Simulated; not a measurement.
## From LDA to G0W0: CsH (rocksalt (001) film, 5 layers)

Wanted: the fundamental gap of CsH (rocksalt (001) film, 5 layers) with a many-body correction, and what it costs.

Calculated with an electronic-structure code; LDA, then G0W0 on it, plane waves, PAW.

Most raw output is cut from this account.

### Step 1. The structure

The cell holds 10 atoms: 5 Cs and 5 H. Its edges and angles: a = 4.509 Å, b = 4.509 Å, c = 52.700 Å, α = 90.0°, β = 90.0°, γ = 90.0°. It derives from CsH. Vacuum lies along c.

The start is a generated structure, not a measured one. Spin-orbit coupling is left out unless a step names it. The Coulomb interaction is cut off across the vacuum.

### Step 2. Relaxing the structure

A relaxation at this level of theory: leftover forces would pass straight into the levels.

This step: DFT, LDA, plane waves, PAW; PAW set soft_1.

input.yaml reads:

```yaml
crystal:
  lattice:
    - [4.5085128368, 0.0, 0.0]
    - [0.0, 4.5085128368, 0.0]
    - [0.0, 0.0, 52.7]
  atoms:
    - { symbol: Cs, position: [0.0, 0.0, 0.3790132827] }
    - { symbol: H, position: [0.5, 0.5, 0.3790132827] }
    - { symbol: Cs, position: [0.5, 0.5, 0.4395066413] }
    - { symbol: H, position: [0.0, 0.0, 0.4395066413] }
    - { symbol: Cs, position: [0.0, 0.0, 0.5] }
    - { symbol: H, position: [0.5, 0.5, 0.5] }
    - { symbol: Cs, position: [0.5, 0.5, 0.5604933587] }
    - { symbol: H, position: [0.0, 0.0, 0.5604933587] }
    - { symbol: Cs, position: [0.0, 0.0, 0.6209867173] }
    - { symbol: H, position: [0.5, 0.5, 0.6209867173] }
  periodic: [true, true, false]
kpoints:
  mp_grid: { grid: [6, 6, 1] }
hamiltonian:
  xc: lda
  pseudopotentials: { kind: paw, paw: { folder: soft_1 }, xc_functional: pbe }
scf:
  occupations: { method: fermi_dirac, width: 0.02 }
relax:
  f_tol: 0.02
  max_steps: 100
```

Started as:

```console
dft run input.yaml --threads 2 --pin off --max-ram 92160MiB --backend cuda --events-out ev --progress --plain --runs-dir out --devices 1 --max-vram 13GiB
```

It took 15 s on 1 × NVIDIA H100 80GB HBM3 (shared by 6 runs) with 2 threads of AMD EPYC 7R13 (Zen 3), shared host; peak memory 1.1 GiB; 23 s of CPU time.

The steps of the relaxation:

```
step  energy less that of the first step (eV)  largest force component (eV/Å)
   1                                   0.0000                          0.1229
   2                                  -0.0488                          0.0723
   3                                  -0.0642                          0.0574
   4                                  -0.0700                          0.0217
   5                                  -0.0707                          0.0026
```

The run keeps the 16 symmetry operations that it works with, so distortions that break them were not tested.

The atoms that moved most (Å):

```csv
atom,dx,dy,dz,length
H2,0.000,0.000,0.381,0.381
H10,0.000,0.000,-0.381,0.381
Cs9,0.000,0.000,-0.323,0.323
Cs1,0.000,0.000,0.323,0.323
Cs3,0.000,0.000,0.167,0.167
Cs7,0.000,0.000,-0.167,0.167
H4,0.000,0.000,0.128,0.128
H8,0.000,0.000,-0.128,0.128
```

### Step 3. The LDA band structure

The cheap functional maps the bands first; the places of the edges decide which points the dearer methods must see.

The cell differs from the one that the last finished run ended in (c 52.700 → 47.400 Å).

input.yaml reads:

```yaml
crystal:
  lattice:
    - [4.5085128368, 0.0, 0.0]
    - [0.0, 4.5085128368, 0.0]
    - [0.0, 0.0, 47.4]
  atoms:
    - { symbol: Cs, position: [0.0, 0.0, 0.3723029353] }
    - { symbol: H, position: [0.5, 0.5, 0.3735165359] }
    - { symbol: Cs, position: [0.5, 0.5, 0.4362594546] }
    - { symbol: H, position: [0.0, 0.0, 0.4354435434] }
    - { symbol: Cs, position: [0.0, 0.0, 0.5] }
    - { symbol: H, position: [0.5, 0.5, 0.5] }
    - { symbol: Cs, position: [0.5, 0.5, 0.5637405454] }
    - { symbol: H, position: [0.0, 0.0, 0.5645564566] }
    - { symbol: Cs, position: [0.0, 0.0, 0.6276970647] }
    - { symbol: H, position: [0.5, 0.5, 0.6264834641] }
  periodic: [true, true, false]
kpoints:
  mp_grid: { grid: [4, 4, 1] }
  band_path:
    path: [[0, 0, 0], [0.5, 0, 0], [0.5, 0.5, 0], [0, 0.5, 0], [0, 0, 0]]
    npoints: 10
hamiltonian:
  xc: lda
  pseudopotentials: { kind: paw, paw: { folder: soft_1 }, xc_functional: pbe }
scf:
  occupations: { method: fermi_dirac, width: 0.02 }
  n_extra_bands: 7
output:
  eigenvalues: true
  forces: true
  stress: true
  write_density: true
  write_potential: true
  elf: true
  volumetric_format: npy
```

The job ended after 11 s (1 × NVIDIA H100 80GB HBM3 (shared by 6 runs) with 2 threads; peak memory 1.1 GiB; 14 s of CPU time).

Numbers from this step:

| Property | Result |
| --- | --- |
| filled bands | 25 |
| gap | 1.956 eV |
| valence top at | X |
| conduction bottom at | X |
| least direct gap | 1.956 eV |
| cell height | 47.40 Å |
| thickness between outer atoms | 12.11 Å |
| ionisation potential (top face) | 3.315 eV |
| electron affinity (top face) | 1.359 eV |

The gap is direct, at (0.500, 0.000, 0.000).

The electronic bands at the labelled points (eV, zero at the top of the highest nominally filled band):

```csv
point,band 22,band 23,band 24,band 25,band 26,band 27,band 28,band 29
Γ,-1.46,-1.35,-1.10,-1.08,2.58,2.58,2.69,3.05
halfway,-0.94,-0.94,-0.66,-0.60,2.62,2.69,2.85,3.12
X,-0.56,-0.29,-0.16,0.00,1.96,1.99,2.44,2.48
halfway,-0.95,-0.68,-0.56,-0.40,2.74,2.78,3.06,3.11
S,-1.30,-1.02,-0.90,-0.74,2.88,2.88,3.30,3.30
halfway,-0.95,-0.68,-0.56,-0.40,2.74,2.78,3.06,3.11
Y,-0.56,-0.29,-0.16,0.00,1.96,1.99,2.44,2.48
halfway,-0.94,-0.94,-0.66,-0.60,2.62,2.69,2.85,3.12
Γ,-1.46,-1.35,-1.10,-1.08,2.58,2.58,2.69,3.05
```

ELF in the ca plane at fractional y = 0.000, with atoms of Cs and H within 0.2 Å of it. It is the smooth field of the valence electrons, not physical close to the nuclei.

Ten even steps from '0' (0.00 × 1e-1) to '9' (9.99 × 1e-1), each cell a mean:
```
00000000000000001478852687229999941587437861
00000000000000000368888886118999931488888851
00000000000000000136788874015888620268888620
00000000000000000012455531001222100024554200
00000000000000000000011000000000000000110000
00000000000000000000000000000000000000000000
00000000000000000000000000000000000000000000
00000000000000000001233210000111000012332100
00000000000000000024677752003565410146777410
00000000000000000257888885117999820378888740
00000000000000001478876787228999941588668851
00000000000000001578830587229999941687116861
```
Columns run along c (16.0 Å, from fractional 0.20 to 0.54 of the cell), rows up along a (4.5 Å). Atoms in or near the plane, at fractional coordinates: Cs at (0.37, 0.00), H at (0.44, 0.00), Cs at (0.50, 0.00).

Electrostatic potential energy in the ca plane at fractional y = 0.000, with atoms of Cs and H within 0.2 Å of it. With pseudopotentials it is smooth inside the atoms' cores, unlike the true potential.

Ten even steps from '0' (-28 eV) to '9' (1 eV), each cell a mean:
```
99999999999999999874000005899725999720000269
99999999999999999986200036899999999841001479
99999999999999999988643468999999999875335789
99999999999999999998887889999999999988778899
99999999999999999999999999999999999999999999
99999999999999999999999999999999999999999999
99999999999999999999999999999999999999999999
99999999999999999999888899999999999998888999
99999999999999999998765678999999999987667889
99999999999999999987410147999999999863112689
99999999999999999885000015899968999730000279
99999999999999999873001004899503999620000169
```
Columns run along c (16.0 Å, from fractional 0.20 to 0.54 of the cell; values clipped at the 3rd and 97th percentile), rows up along a (4.5 Å). Atoms in or near the plane, at fractional coordinates: Cs at (0.37, 0.00), H at (0.44, 0.00), Cs at (0.50, 0.00).

### Step 4. The quasiparticle correction

G0W0 replaces the xc potential by the self-energy, built once from these orbitals. Only a window of levels is corrected, while the sums run over the empty bands that the input names. This step takes PAW set soft_1 files.

This step: G0W0 on LDA, plane waves, PAW; PAW set soft_1.

input.yaml, the sections that differ from step 3:

```yaml
kpoints:
  mp_grid: { grid: [4, 4, 1] }
scf:
  occupations: { method: fixed }
  convergence: { dr2_threshold: 1.0e-10 }
gw:
  n_empty_bands: 1146
  ecut_chi: 65.0
  qp_bands: [v3, c3]
  qp_kpoints: band_edges
  screening: { model: contour_deformation }
# crystal, hamiltonian: as in step 3
# output: removed
```

Wall time 69 s (1 × NVIDIA H100 80GB HBM3 (shared by 6 runs) with 2 threads); peak memory 5.6 GiB.

Numbers from this step:

| Quantity | Value |
| --- | --- |
| bands summed | 1171 |
| plane waves in the screening matrix | 1103 |
| q-points in the mesh | 16 |
| G0W0 gap on the mesh | 4.256 eV |
| k of the valence top | 0, -0.5, 0 |
| k of the conduction bottom | 0, -0.5, 0 |
| starting gap on the mesh | 1.956 eV |
| Z at the valence top | 0.7428 |
| Z at the conduction bottom | 0.8173 |
| least direct G0W0 gap on the computed points | 4.256 eV |

The gap on the mesh goes from 1.96 eV to 4.26 eV, a correction of +2.30 eV. Between the two edge states, bare exchange in place of the xc potential would open the gap by 7.28 eV, and correlation takes back 4.98 eV.

Limits: finite bands, cutoff and mesh; coarse mesh for a sheet; no spin-orbit coupling. v1 is the top filled band, c1 the lowest empty one. The levels before and after the correction (eV, zero at the valence-band top of each column):

|  | conduction bottom | valence top |
| --- | --- | --- |
| Kohn-Sham | 1.96 | 0.00 |
| G0W0 | 4.26 | 0.00 |

```csv
,level,occupation,energy (eV)
Kohn-Sham,(0 -0.5 0) v3,2,-0.290
Kohn-Sham,(0 -0.5 0) v2,2,-0.164
Kohn-Sham,(0 -0.5 0) v1,2,0.000
Kohn-Sham,(0 -0.5 0) c1,0,1.956
Kohn-Sham,(0 -0.5 0) c2,0,1.986
Kohn-Sham,(0 -0.5 0) c3,0,2.437
G0W0,(0 -0.5 0) v3,2,-0.250
G0W0,(0 -0.5 0) v2,2,-0.181
G0W0,(0 -0.5 0) v1,2,0.000
G0W0,(0 -0.5 0) c1,0,4.256
G0W0,(0 -0.5 0) c2,0,4.269
G0W0,(0 -0.5 0) c3,0,4.755
```

How the two edges are built up, in eV (the quasiparticle level is the starting level plus Σx plus Σc less Vxc):

```csv
run,edge,start,Σx,Σc,Vxc,Z,QP
G0W0,valence top,-3.31,-13.89,1.91,-10.71,0.74,-4.57
G0W0,conduction bottom,-1.36,-3.70,-3.06,-7.80,0.82,-0.32
```

### Step 5. Spin-orbit coupling

Spin-orbit coupling can split or shift the edges; a non-collinear run measures by how much.

This step: DFT, LDA with spin-orbit coupling, plane waves, PAW; PAW set soft_1.

Changes to input.yaml since step 4:

```diff
@@ -19,13 +19,17 @@
   mp_grid: { grid: [4, 4, 1] }
+  band_path:
+    path: [[0.0, 0.0, 0.0], [0.5, 0.0, 0.0], [0.5, 0.5, 0.0], [0.0, 0.5, 0.0]]
+    npoints: 1
 hamiltonian:
   xc: lda
-  pseudopotentials: { kind: paw, paw: { folder: soft_1 }, xc_functional: pbe }
+  pseudopotentials: { kind: paw_fr, paw: { folder: soft_1 }, xc_functional: pbe }
 scf:
   occupations: { method: fixed }
-  convergence: { dr2_threshold: 1.0e-10 }
-gw:
-  n_empty_bands: 1146
-  ecut_chi: 65.0
-  qp_bands: [v3, c3]
-  qp_kpoints: band_edges
-  screening: { model: contour_deformation }
+  n_extra_bands: 14
+magnetization:
+  noncollinear: true
+  spin_orbit: true
+output:
+  eigenvalues: true
+  forces: true
+  stress: true
```

Elapsed: 9.5 s, on 1 × NVIDIA H100 80GB HBM3 (shared by 6 runs) with 2 threads; peak memory 1.2 GiB; 12 s of CPU time.

This step gave:

```yaml
gap: 1.957 eV
valence_top_at: X
conduction_bottom_at: X
least_direct_gap: 1.957 eV
cell_height: 47.40 Å
thickness_between_outer_atoms: 12.11 Å
ionisation_potential_top_face: 3.315 eV
electron_affinity_top_face: 1.359 eV
```

The gap is that of LDA.

With spin-orbit coupling the LDA gap goes from 1.956 eV to 1.957 eV, a change of +0.001 eV, read at the same corners and edge points and on the mesh. Added to the G0W0 gap, 4.256 eV, it gives 4.257 eV.

### Step 6. Summary of results

* LDA gap: 1.96 eV, direct
* G0W0 gap on the mesh: 4.26 eV, from k = (0.000, -0.500, 0.000) to k = (0.000, -0.500, 0.000)
* with the spin-orbit change: 4.26 eV
* GW settings: 4×4×1 mesh, 1146 empty bands, screening to 65 eV, PAW set soft_1 files
* known limits: not at the basis limit; coarse mesh for a sheet

G0W0 changes the gap by +2.30 eV, from 1.96 eV to 4.26 eV on the mesh: the valence edge shifts by −1.26 eV and the conduction edge by +1.04 eV on the run's own scale; in a sheet such absolute shifts are far from their band limit. Z is 0.74 and 0.82 at the edges, as usual for well-defined quasiparticles. The GW step took 69 s, about 6.2 times the 11 s of the LDA step. The run is at finite bands, cutoff and mesh; with a second rung (497 bands and 36 eV gave 4.13 eV, 1171 bands and 65 eV 4.26 eV), a line in one over the bands estimates the limit at 4.35 eV on this mesh. In a film the band edges may be surface states, so its gap need not approach the bulk's. At these cutoffs the gaps of films stand short of the band limit, often by tenths of an eV, while the trend with thickness is less touched. The mesh in the plane is coarse for a sheet; gap and any exciton binding can still move on denser ones.

[Paths, hosts, dates, memory and timing lines, banners, echoed tables and standing remarks are left out of the program output.]

[Logs are printed without paths, hosts, clocks, repeated set-up lines and the standing remarks that a program may print on its own settings, such as how far it seeks lower states.]

[Runs of the session that timed out or met a known fault of the program may be left out.]

[Cells called generated may have been cut or substituted from an entry of the Crystallography Open Database or the Materials Project.]

[Hosts, paths, dates, database ids (printed as entryN), source tags and the programs' standing remarks are cut or masked in the printed files.]
